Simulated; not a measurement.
**Gap series from Co(0001) / 4.75 Å vacuum / Co(0001)**

Wanted: the decay constant and apparent barrier from a series of gaps about Co(0001) / 4.75 Å vacuum / Co(0001).

Main program and level: unnamed code; plane-wave DFT, PBE, PAW files, collinear spin; density and current solved under bias between two reservoirs (Landauer), atoms on ideal sites; PAW set soft_1.

## 1. The starting structure

The cell holds 24 atoms: 24 Co. Its edges and angles: a = 2.505 Å, b = 2.505 Å, c = 63.732 Å, α = 90.0°, β = 90.0°, γ = 120.0°. It derives from Co. Regions: left lead, 12 atoms (12 Co); right lead, 12 atoms (12 Co). Vacuum lies along c.

## 2. Gap of 4.75 Å

The density is solved on a 9×9 mesh with one point along the slab's normal, since vacuum closes the cell; the transmission takes a finer 20×20 mesh, because tunnelling weighs small parts of the zone. The current is taken at 300 K, and the energy step of 0.036 eV resolves that Fermi function; the density is filled with the wider smearing of 0.1 eV, which the coarser mesh needs. The outer part of each lead acts as a reservoir.

Contents of input.yaml:

```yaml
crystal:
  lattice:
    - [2.5054, 0.0, 0.0]
    - [-1.2527, 2.1697400466, 0.0]
    - [0.0, 0.0, 63.7323]
  atoms:
    - { symbol: Co, position: [0.3333333333, 0.6666666667, 0.1098344168], spin: 2.0 }
    - { symbol: Co, position: [0.6666666667, 0.3333333333, 0.1419162654], spin: 2.0 }
    - { symbol: Co, position: [0.3333333333, 0.6666666667, 0.173998114], spin: 2.0 }
    - { symbol: Co, position: [0.6666666667, 0.3333333333, 0.2060799626], spin: 2.0 }
    - { symbol: Co, position: [0.3333333333, 0.6666666667, 0.2381618112], spin: 2.0 }
    - { symbol: Co, position: [0.6666666667, 0.3333333333, 0.2702436598], spin: 2.0 }
    - { symbol: Co, position: [0.3333333333, 0.6666666667, 0.3023255084], spin: 2.0 }
    - { symbol: Co, position: [0.6666666667, 0.3333333333, 0.334407357], spin: 2.0 }
    - { symbol: Co, position: [0.3333333333, 0.6666666667, 0.3664892056], spin: 2.0 }
    - { symbol: Co, position: [0.6666666667, 0.3333333333, 0.3985710542], spin: 2.0 }
    - { symbol: Co, position: [0.3333333333, 0.6666666667, 0.4306529028], spin: 2.0 }
    - { symbol: Co, position: [0.6666666667, 0.3333333333, 0.4627347515], spin: 2.0 }
    - { symbol: Co, position: [0.6666666667, 0.3333333333, 0.5372652485], spin: 2.0 }
    - { symbol: Co, position: [0.3333333333, 0.6666666667, 0.5693470972], spin: 2.0 }
    - { symbol: Co, position: [0.6666666667, 0.3333333333, 0.6014289458], spin: 2.0 }
    - { symbol: Co, position: [0.3333333333, 0.6666666667, 0.6335107944], spin: 2.0 }
    - { symbol: Co, position: [0.6666666667, 0.3333333333, 0.665592643], spin: 2.0 }
    - { symbol: Co, position: [0.3333333333, 0.6666666667, 0.6976744916], spin: 2.0 }
    - { symbol: Co, position: [0.6666666667, 0.3333333333, 0.7297563402], spin: 2.0 }
    - { symbol: Co, position: [0.3333333333, 0.6666666667, 0.7618381888], spin: 2.0 }
    - { symbol: Co, position: [0.6666666667, 0.3333333333, 0.7939200374], spin: 2.0 }
    - { symbol: Co, position: [0.3333333333, 0.6666666667, 0.826001886], spin: 2.0 }
    - { symbol: Co, position: [0.6666666667, 0.3333333333, 0.8580837346], spin: 2.0 }
    - { symbol: Co, position: [0.3333333333, 0.6666666667, 0.8901655832], spin: 2.0 }
magnetization:
  spin_polarized: true
kpoints:
  mp_grid: { grid: [9, 9, 1] }
hamiltonian:
  xc: pbe
  pseudopotentials: { kind: paw, paw: { folder: soft_1 } }
scf:
  occupations: { method: fermi_dirac, width: 0.1 }
  max_iter: 80
output:
  current_voltage:
    leads: [[5, 7], [17, 19]]
    bias: [0.6]
    kmesh: [20, 20]
    de: 0.036
    electrode_ends: [11, 12]
  write_potential: true
  write_density: true
  volumetric_format: npy
  elf: true
```

The run is started by

```console
> dft run input.yaml --threads 4 --pin off --max-ram 15360MiB --backend cpu --events-out ev --progress --plain --runs-dir out
```

Numbers of over 12 decimals in the logs are rounded to 6 here.

Output:

```text
Engine: dft, aarch64-unknown-linux-gnu
Pseudopotentials: kind: paw
Pseudopotential: Co, paw, valence charge 17, recommended cutoff 420 eV (normal), soft_1/Co.paw
Functional definition: PBE
  parameter kappa = 0.804
  parameter beta = 0.066725
  exchange = pbe_x(kappa = kappa, mu = beta*pi^2/3)
  correlation = pbe_c(beta = beta)
Crystal: 24 atoms, lattice volume = 346.453 Å³
Basis set: ecut = 420 eV, 6735 PW (Γ)
Bands: 274, of which v1, the nominal top of the filled ones, is band 204 counted from 1 (203 counted from 0)
Symmetry: 12 space group operations
Space group: P-6m2 (ITA 187), of the structure as read, at distance tolerance 7.0e-5 Å
Magnetic group: BNS 187.209 (UNI 1439), of the structure as read, at distance tolerance 7.0e-5 Å
k-points: 12 of 81 (time reversal used)
Non-local potential: Co, projectors of the file, l = 0: 3, l = 1: 2, l = 2: 3, l = 3: 1
PAW form: soft (Blöchl's): semilocal exchange-correlation on the pseudo side does not see the compensation charge
PAW one-centre angular grid: Co, 590 points (default); XC on 64 Gauss nodes
Initial density: superposition of atomic densities (neutral atoms: chi_scale 0, normalization atom)
Starting moments: Σ|m| = 48 μB on 24 of 24 sites
Initial wavefunctions: pseudopotential atomic-orbital guess
Functional: x = pbe(κ = 0.804, μ = 0.219515), c = pbe(β = 0.066725)
SCF iter   1: F=—  HF=-123016.598195 eV  |F-HF|=—  |Δ(HF+E_count)|=         —  Δρ=5.31e-2 (↑3.11e-2 ↓5.31e-2)  dr2=4.60e1  dr2_m=1.32e0  M=42.819 μB ∫|m|=44.462 μB  β_m=0.30  ethr=3.10e-3  ⟨swp⟩=6.7  Hψ=25709  notcnv=0  defer=407
Mixer restart at iter 1: flushing history
preconditioner: auto → LDOS  [metal: Δε(μ)=0.006 eV  Ē_g=8.278 eV  σ=0.100 eV  W_gap=0.01  n_scr=56 (ndim 8)  ℏωp=29.3 eV  f_vac=0.205  D(μ)=26.19/eV (n_scr^D=356)]
spin=Collinear: LDOS preconditioning applied to the charge; magnetization (m = ρ↑ − ρ↓) channel mixes plain (no charge-response kernel on spin).
SCF iter   2: F=—  HF=-123009.854794 eV  |F-HF|=—  |Δ(HF+E_count)|=    6.74e0  Δρ=2.77e-2 (↑2.77e-2 ↓1.35e-2)  dr2=4.31e0  dr2_m=7.12e-1  M=42.735 μB ∫|m|=44.907 μB  β_m=0.30  ethr=3.10e-3  ⟨swp⟩=2.7  Hψ=10901  notcnv=0  defer=772
SCF iter   3: F=—  HF=-123015.880263 eV  |F-HF|=—  |Δ(HF+E_count)|=    6.03e0  Δρ=1.59e-2 (↑1.59e-2 ↓9.60e-3)  dr2=1.43e0  dr2_m=2.35e-1  M=41.802 μB ∫|m|=44.349 μB  β_m=0.51  ethr=1.06e-3  ⟨swp⟩=2.5  Hψ=9006  notcnv=0  defer=775
SCF iter   4: F=—  HF=-123023.549824 eV  |F-HF|=—  |Δ(HF+E_count)|=    7.67e0  Δρ=1.18e-2 (↑5.43e-3 ↓1.18e-2)  dr2=4.33e-1  dr2_m=1.14e-1  M=39.687 μB ∫|m|=43.241 μB  β_m=0.75  ethr=3.51e-4  ⟨swp⟩=2.8  Hψ=10563  notcnv=0  defer=774
SCF iter   5: F=—  HF=-123025.062703 eV  |F-HF|=—  |Δ(HF+E_count)|=    1.51e0  Δρ=6.48e-3 (↑5.57e-3 ↓6.48e-3)  dr2=5.99e-1  dr2_m=1.77e-2  M=38.674 μB ∫|m|=42.737 μB  β_m=0.77  ethr=1.06e-4  ⟨swp⟩=2.2  Hψ=12094  notcnv=0  defer=782
SCF iter   6: F=—  HF=-123024.936339 eV  |F-HF|=—  |Δ(HF+E_count)|=   1.26e-1  Δρ=1.00e-2 (↑7.23e-3 ↓1.00e-2)  dr2=5.89e-1  dr2_m=2.19e-2  M=38.127 μB ∫|m|=42.531 μB  β_m=0.62  ethr=1.06e-4  ⟨swp⟩=2.6  Hψ=12714  notcnv=0  defer=806
SCF iter   7: F=—  HF=-123025.044407 eV  |F-HF|=—  |Δ(HF+E_count)|=   1.08e-1  Δρ=2.59e-3 (↑2.02e-3 ↓2.59e-3)  dr2=4.14e-2  dr2_m=1.21e-3  M=38.334 μB ∫|m|=42.604 μB  β_m=0.59  ethr=1.06e-4  ⟨swp⟩=2.0  Hψ=10032  notcnv=0  defer=806
SCF iter   8: F=—  HF=-123025.058488 eV  |F-HF|=—  |Δ(HF+E_count)|=   1.41e-2  Δρ=6.15e-4 (↑6.15e-4 ↓3.98e-4)  dr2=2.21e-3  dr2_m=8.15e-5  M=38.423 μB ∫|m|=42.641 μB  β_m=0.63  ethr=1.02e-5  ⟨swp⟩=2.3  Hψ=11199  notcnv=0  defer=803
SCF iter   9: F=—  HF=-123025.059100 eV  |F-HF|=—  |Δ(HF+E_count)|=   6.11e-4  Δρ=2.68e-4 (↑2.68e-4 ↓1.37e-4)  dr2=4.26e-4  dr2_m=3.20e-5  M=38.441 μB ∫|m|=42.649 μB  β_m=0.60  ethr=5.42e-7  ⟨swp⟩=2.4  Hψ=11379  notcnv=0  defer=801
SCF iter  10: F=—  HF=-123025.059032 eV  |F-HF|=—  |Δ(HF+E_count)|=   6.78e-5  Δρ=7.57e-5 (↑5.85e-5 ↓7.57e-5)  dr2=3.42e-5  dr2_m=7.71e-6  M=38.443 μB ∫|m|=42.649 μB  β_m=0.65  ethr=1.05e-7  ⟨swp⟩=2.1  Hψ=10069  notcnv=0  defer=801
SCF iter  11: F=—  HF=-123025.059041 eV  |F-HF|=—  |Δ(HF+E_count)|=   9.58e-6  Δρ=4.06e-5 (↑3.31e-5 ↓4.06e-5)  dr2=1.56e-5  dr2_m=5.06e-7  M=38.440 μB ∫|m|=42.648 μB  β_m=0.58  ethr=8.37e-9  ⟨swp⟩=2.8  Hψ=11697  notcnv=0  defer=801
SCF iter  12: F=—  HF=-123025.059043 eV  |F-HF|=—  |Δ(HF+E_count)|=   1.58e-6  Δρ=1.19e-5 (↑1.19e-5 ↓9.50e-6)  dr2=1.83e-6  dr2_m=1.19e-7  M=38.439 μB ∫|m|=42.648 μB  β_m=0.63  ethr=3.81e-9  ⟨swp⟩=2.2  Hψ=9756  notcnv=0  defer=801
SCF iter  13: F=—  HF=-123025.059043 eV  |F-HF|=—  |Δ(HF+E_count)|=   6.17e-7  Δρ=7.69e-6 (↑7.42e-6 ↓7.69e-6)  dr2=7.77e-7  dr2_m=8.60e-8  M=38.439 μB ∫|m|=42.647 μB  β_m=0.61  ethr=4.48e-10  ⟨swp⟩=2.7  Hψ=11346  notcnv=0  defer=801
SCF iter  14: F=—  HF=-123025.059043 eV  |F-HF|=—  |Δ(HF+E_count)|=   4.35e-8  Δρ=3.63e-6 (↑3.01e-6 ↓3.63e-6)  dr2=6.15e-8  dr2_m=2.28e-8  M=38.439 μB ∫|m|=42.647 μB  β_m=0.77  ethr=1.90e-10  ⟨swp⟩=2.2  Hψ=9249  notcnv=0  defer=801
SCF iter  15: F=—  HF=-123025.059044 eV  |F-HF|=—  |Δ(HF+E_count)|=   9.71e-8  Δρ=4.14e-6 (↑4.14e-6 ↓3.45e-6)  dr2=1.78e-7  dr2_m=3.26e-9  M=38.439 μB ∫|m|=42.647 μB  β_m=0.77  ethr=1.51e-11  ⟨swp⟩=3.1  Hψ=14621  notcnv=0  defer=801
SCF iter  16: F=—  HF=-123025.059044 eV  |F-HF|=—  |Δ(HF+E_count)|=   2.90e-8  Δρ=1.25e-6 (↑9.17e-7 ↓1.25e-6)  dr2=2.49e-8  dr2_m=9.43e-10  M=38.439 μB ∫|m|=42.647 μB  β_m=0.67  ethr=1.51e-11  ⟨swp⟩=2.3  Hψ=11717  notcnv=0  defer=801
SCF iter  17: F=-123025.059043 eV  HF=-123025.059043 eV  |F-HF|=1.65e-8  |Δ(HF+E_count)|=   1.34e-8  Δρ=7.39e-7 (↑4.02e-7 ↓7.39e-7)  dr2=1.83e-8  dr2_m=2.35e-10  M=38.439 μB ∫|m|=42.647 μB  ethr=6.10e-12  ⟨swp⟩=12.1  Hψ=32905  notcnv=0
SCF 1 converged in 17 iterations: F = -123025.059043 eV  dr2 = 1.83e-8
  greatest PAW one-centre occupation: 1.001 electrons in one spin orbital (limit 2), on the Co atom at site 12 (counted from 0), in its partial waves of l = 1
bias +0 V, iteration  1: dr2 8.99e-2 eV, mean Fermi level 12.9276 eV
bias +0 V, iteration  2: dr2 4.00e-2 eV, mean Fermi level 12.9289 eV
bias +0 V, iteration  3: dr2 6.33e-3 eV, mean Fermi level 12.9259 eV
bias +0 V, iteration  4: dr2 1.46e-3 eV, mean Fermi level 12.9317 eV
bias +0 V, iteration  5: dr2 4.75e-4 eV, mean Fermi level 12.9302 eV
bias +0 V, iteration  6: dr2 6.11e-5 eV, mean Fermi level 12.9279 eV
bias +0 V, iteration  7: dr2 2.65e-5 eV, mean Fermi level 12.9282 eV
bias +0 V, iteration  8: dr2 2.33e-5 eV, mean Fermi level 12.9289 eV
bias +0 V, iteration  9: dr2 3.42e-6 eV, mean Fermi level 12.9292 eV
bias +0 V, iteration 10: dr2 9.91e-7 eV, mean Fermi level 12.9291 eV
bias +0 V, iteration 11: dr2 1.37e-6 eV, mean Fermi level 12.9291 eV
bias +0 V, iteration 12: dr2 1.21e-6 eV, mean Fermi level 12.9291 eV
bias +0 V, iteration 13: dr2 5.68e-7 eV, mean Fermi level 12.9290 eV
bias +0 V, iteration 14: dr2 6.23e-8 eV, mean Fermi level 12.9291 eV
bias +0.6 V, iteration  1: dr2 1.46e3 eV, mean Fermi level 12.9260 eV
bias +0.6 V, iteration  2: dr2 5.08e2 eV, mean Fermi level 12.9372 eV
bias +0.6 V, iteration  3: dr2 2.42e0 eV, mean Fermi level 12.9351 eV
bias +0.6 V, iteration  4: dr2 5.97e0 eV, mean Fermi level 12.9241 eV
bias +0.6 V, iteration  5: dr2 4.42e-1 eV, mean Fermi level 12.9577 eV
bias +0.6 V, iteration  6: dr2 1.24e-1 eV, mean Fermi level 12.9330 eV
bias +0.6 V, iteration  7: dr2 2.22e-2 eV, mean Fermi level 12.9364 eV
bias +0.6 V, iteration  8: dr2 7.43e-2 eV, mean Fermi level 12.9311 eV
bias +0.6 V, iteration  9: dr2 3.82e-3 eV, mean Fermi level 12.9358 eV
bias +0.6 V, iteration 10: dr2 1.28e-3 eV, mean Fermi level 12.9323 eV
bias +0.6 V, iteration 11: dr2 1.16e-3 eV, mean Fermi level 12.9317 eV
bias +0.6 V, iteration 12: dr2 1.43e-4 eV, mean Fermi level 12.9319 eV
bias +0.6 V, iteration 13: dr2 4.48e-5 eV, mean Fermi level 12.9319 eV
bias +0.6 V, iteration 14: dr2 1.51e-5 eV, mean Fermi level 12.9317 eV
bias +0.6 V, iteration 15: dr2 7.36e-6 eV, mean Fermi level 12.9318 eV
bias +0.6 V, iteration 16: dr2 4.10e-6 eV, mean Fermi level 12.9318 eV
bias +0.6 V, iteration 17: dr2 7.06e-7 eV, mean Fermi level 12.9318 eV
bias +0.6 V, iteration 18: dr2 3.68e-7 eV, mean Fermi level 12.9318 eV
bias +0.6 V, iteration 19: dr2 1.55e-7 eV, mean Fermi level 12.9318 eV
bias +0.6 V, iteration 20: dr2 1.03e-7 eV, mean Fermi level 12.9318 eV
bias +0.6 V, iteration 21: dr2 2.61e-8 eV, mean Fermi level 12.9318 eV
transmission: 292 of 2904 steps passed
transmission: 581 of 2904 steps passed
[...]
transmission: 2904 of 2904 steps passed
WARN: The output density's exchange-correlation potential varies sharply where the density is thin. Do not read a vacuum level from v_tot or v_xc, or from such a field of the output density. On a cell that repeats whose density bears no net charge and no dipole along the vacuum's axis use v_es (v_loc + v_h of the components); under efield.dipole_correction with no amplitude use v_es + v_field, which holds any externa [...]
SCF converged after 17 iterations
Magnetization: 38.4386 μB (223.2193 up, 184.7807 down)
Absolute magnetization: 42.6949 μB (∫|ρ↑−ρ↓|, with the PAW one-centre terms)
Spin contamination: 0.7603 ħ² per cell (⟨S²⟩ above its minimum at these occupations)
Per-site moments (μB) at R_I (Å): [(1.770666, 1.033141), (1.688523, 1.033141), (1.650713, 1.033141), (1.656339, 1.033141), (1.655939, 1.033141), (1.653059, 1.033141), (1.653638, 1.033141), (1.656400, 1.033141), (1.655973, 1.033141), (1.649273, 1.033141), (1.687733, 1.033141), (1.770396, 1.033141), (1.770396, 1.033141), (1.687733, 1.033141), (1.649273, 1.033141), (1.655973, 1.033141), (1.656400, 1.033141), (1.653638, 1.033141), (1.653059, 1.033141), (1.655939, 1.033141), (1.656339, 1.033141), (1.650713, 1.033141), (1.688523, 1.033141), (1.770666, 1.033141)]
Free energy (F): -123025.059043 eV
Harris-Foulkes:  -123025.059043 eV  (|F-HF|=1.65e-8)
Internal energy: -123024.246178 eV  (E = F + TS)
E sigma→0 (E₀):  -123024.652611 eV
Entropy (-TS):   -0.812865 eV (-33.869 meV/atom)
Fermi energy:    12.925504 eV
--- Per-component energies (eV) ---
  E_band       = -8193.344173
  E_kinetic    = 6984.888372
  E_local      = -925674.504637  (includes V_loc(G=0)·N_el)
  E_nonlocal   = 10429.371419
  E_hartree    = 458103.365676
  E_xc         = -2202.058955
  E_vxc        = -2833.327133  (∫ρ·V_xc dr)
  E_paw        = -37720.237636  (= ΣΔE_a)
  E_vpaw       = -13306.642926  (= ΣTr[D̂ρ^β])
  E_aug_tail   = -0.000306  (compensation charges beyond the density's cutoff)
  E_ewald      = 367054.929889
  E_smearing   = -0.812865  (= −TS)
  E_closure    = -0.000000  (closes the sum)
  Σ components = -123025.059043   (vs F -123025.059043, Δ=0.00e0)
--- Band table (eV; the first three rows and the last of 24) ---
  k-point 0 ↑: bands = [... 200 lower, 11.3895, 11.3895, 11.3895, 11.3895, 11.5403, 11.5403, 11.5403, 11.5403, ... 66 higher]
  k-point 1 ↑: bands = [... 200 lower, 11.1921, 11.1922, 11.2356, 11.2825, 11.3442, 11.3460, 11.3461, 11.3973, ... 66 higher]
  k-point 2 ↑: bands = [... 200 lower, 11.2937, 11.2937, 11.3328, 11.3329, 11.4067, 11.4068, 11.4275, 11.4511, ... 66 higher]
  k-point 11 ↓: bands = [... 200 lower, 13.8169, 13.8175, 13.8645, 13.8645, 13.8647, 13.8653, 13.8719, 13.8722, ... 66 higher]
--- Current–voltage curve ---
  leads      : [5, 7] from 7.00 to 29.49 and [17, 19] from 34.24 to 56.73 Å, reservoirs outside 21.31 and 42.42
  electrodes : end at 29.49 and 34.24 Å
  density    : 289 bands, filled at a thermal energy of 1.000e-1 eV; current at 300 K
  bias (V)   current (A)   every other point   every other energy   edges, levels   drop (V)   electrons moved   misfit (meV)   iterations
        +0      0.0000e0            0.0000e0             0.0000e0        0.0000e0     +0.000            0.00e0           46.8   14
      +0.6     2.9901e-6           2.7752e-6            3.0007e-6       4.1558e-8     +0.572           5.64e-3           59.5   21
  At 0 V the conductance is 8.5624e-6 S, 1.5751e14 S/m².
```

Elapsed: 20 min, on 4 threads of Arm Neoverse V1, shared host; peak memory 4 GiB.

Reading the cycles: dr2 is the Hartree energy of the density residual (eV), the measure of convergence; HF is the Harris–Foulkes estimate of the energy, which meets the free energy F at convergence.

This step gave:

```
free energy                               : -123025.0590 eV
energy at zero smearing                   : -123024.6526 eV
Fermi energy                              : 12.93 eV
magnetization                             : 38.44 μB
absolute magnetization                    : 42.69 μB
conductance at 0 V                        : 1.58e14 S/m²
conductance at 0 V per cell               : 0.1105 G₀
current at 0.6 V                          : 2.99e-6 A
voltage drop at 0.6 V                     : 0.5719 V
cell area                                 : 5.436 Å²
I/V at the lowest positive bias, per cell : 0.06432 G₀
```

Cell area 5.436 Å². Table of current through one cell by bias:

```tsv
bias (V)	I (μA)	current ampere up (μA)	current_ampere down (μA)
0.000	0	0	0
0.600	2.99	1.55	1.44
```

Curves for up to five of the biases; the window between the two Fermi levels is ±V/2. The transmission per spin, zone mean, spin up by energy, zero at the mean Fermi level; read off at these points:

```tsv
energy (eV)	0 V	0.6 V
-0.576	-	0.0450
-0.540	-	0.0458
-0.504	-	0.0465
-0.468	-	0.0474
-0.432	-	0.0497
-0.396	-	0.0515
-0.360	-	0.0511
-0.324	-	0.0541
-0.288	0.0572	0.0578
-0.252	0.0588	0.0598
-0.216	0.0609	0.0617
-0.180	0.0631	0.0641
-0.144	0.0652	0.0659
-0.108	0.0675	0.0676
-0.072	0.0701	0.0696
-0.036	0.0704	0.0690
0.000	0.0736	0.0602
0.036	0.0757	0.0621
0.072	0.0776	0.0643
0.108	0.0790	0.0665
0.144	0.0807	0.0688
0.180	0.0809	0.0710
0.216	0.0802	0.0716
0.252	0.0776	0.0751
0.288	0.0769	0.0781
0.324	-	0.0806
0.360	-	0.0831
0.396	-	0.0861
0.432	-	0.0886
0.468	-	0.0910
0.504	-	0.0945
0.540	-	0.0959
0.576	-	0.0944
```

Curves for up to five of the biases; the window between the two Fermi levels is ±V/2. The transmission per spin, zone mean, spin down by energy, zero at the mean Fermi level; read off at these points:

```tsv
energy (eV)	0 V	0.6 V
-0.576	-	0.0661
-0.504	-	0.0903
-0.468	-	0.0751
-0.396	-	0.0441
-0.360	-	0.0489
-0.288	0.126	0.0471
-0.252	0.115	0.0460
-0.216	0.144	0.0474
-0.180	0.143	0.0596
-0.144	0.138	0.0540
-0.072	0.162	0.0298
-0.036	0.161	0.0577
0.000	0.154	0.0539
0.036	0.129	0.0823
0.072	0.127	0.0776
0.144	0.0977	0.0663
0.180	0.101	0.0719
0.252	0.0912	0.0835
0.288	0.0740	0.0793
0.360	-	0.103
0.396	-	0.0597
0.468	-	0.0415
0.504	-	0.0447
0.576	-	0.0568
```

Table of open channels of the leads at 0 V, zone mean by energy, zero at the Fermi level:

```tsv
energy (eV)	channels left up	channels_left down	channels right up	channels_right down
-0.288	0.557	1.21	0.557	1.21
-0.252	0.555	1.28	0.555	1.28
-0.216	0.555	1.31	0.555	1.31
-0.180	0.54	1.19	0.54	1.19
-0.144	0.54	1.27	0.54	1.27
-0.108	0.54	1.32	0.54	1.32
-0.072	0.54	1.41	0.54	1.41
-0.036	0.51	1.35	0.51	1.35
0.000	0.54	1.32	0.54	1.32
0.036	0.54	1.27	0.54	1.27
0.072	0.54	1.29	0.54	1.29
0.108	0.57	1.26	0.57	1.26
0.144	0.6	1.23	0.6	1.23
0.180	0.6	1.28	0.6	1.28
0.216	0.66	1.27	0.66	1.27
0.252	0.72	1.26	0.72	1.26
0.288	0.705	1.20	0.705	1.20
```

Table of Hartree potential energy less that at 0 V, planar mean, 0.6 V by z:

z (Å), Hartree potential energy less that at 0 V, planar mean, 0.6 V (eV) and a bar from the least value:
```
        0      0.003 ###############
        2      0.117 #####################
        4      0.229 ##########################
        6      0.304 ##############################
        8      0.303 ##############################
       10      0.302 ##############################
       12      0.301 ##############################
       14      0.299 ##############################
       16      0.295 ##############################
       18      0.292 #############################
       20      0.289 #############################
       22      0.287 #############################
       24      0.282 #############################
       26      0.281 #############################
       28      0.268 ############################
       30      0.256 ############################
       32     -0.055 ############
       34     -0.286 #
       36     -0.280 #
       38     -0.284 #
       40     -0.284 #
       42     -0.285 #
       44     -0.286 #
       46     -0.287 
       48     -0.290 
       50     -0.293 
       52     -0.295 
       54     -0.297 
       56     -0.297 
       58     -0.295 
       60     -0.208 ####
       62     -0.095 ##########
```

Spin density in the ca plane at fractional y = 0.333, with atoms of Co within 0.2 Å of it.

Ten even steps from '0' (0.0 e/Å³) to '9' (4.8 e/Å³), each cell a mean:
```
00100000000000100000000001000000000000000000
01440000000004510000000025200000000000000000
01871000000016820000000049300000000000000000
00330000000002310000000023100000000000000000
00000000000000000000000000000000000000000000
00000000000000000000000000000000000000000000
00000000000000000000000000000000000000000000
00000000000000000000000000000000000000000000
```
Columns run along c (16.0 Å, from fractional 0.72 to 0.97 of the cell), rows up along a (2.5 Å). Atoms in or near the plane, at fractional coordinates: Co at (0.73, 0.67), Co at (0.79, 0.67), Co at (0.86, 0.67).

ELF in the ca plane at fractional y = 0.333, with atoms of Co within 0.2 Å of it. It is the smooth field of the valence electrons, not physical close to the nuclei.

Ten even steps from '0' (0.00) to '9' (0.73), each cell a mean:
```
23442232223324432332233234323322333210000000
24774244344237742343343368533434444310000000
25984244444248952344442379633444554310000000
24663243334236642333343357523433444210000000
22332332223323322322233233323222233210000000
32223322322332223223223322233223222210000000
33333322322333333223323333333233222110000000
32222322222322223322223322233222222210000000
```
Columns run along c (16.0 Å, from fractional 0.72 to 0.97 of the cell), rows up along a (2.5 Å). Atoms in or near the plane, at fractional coordinates: Co at (0.73, 0.67), Co at (0.79, 0.67), Co at (0.86, 0.67).

(Continued in part 2 of 2.)

[Logs are printed without paths, hosts, clocks, repeated set-up lines and the standing remarks that a program may print on its own settings, such as how far it seeks lower states.]

[Hosts, paths, dates, database ids (printed as entryN), source tags and the programs' standing remarks are cut or masked in the printed files.]
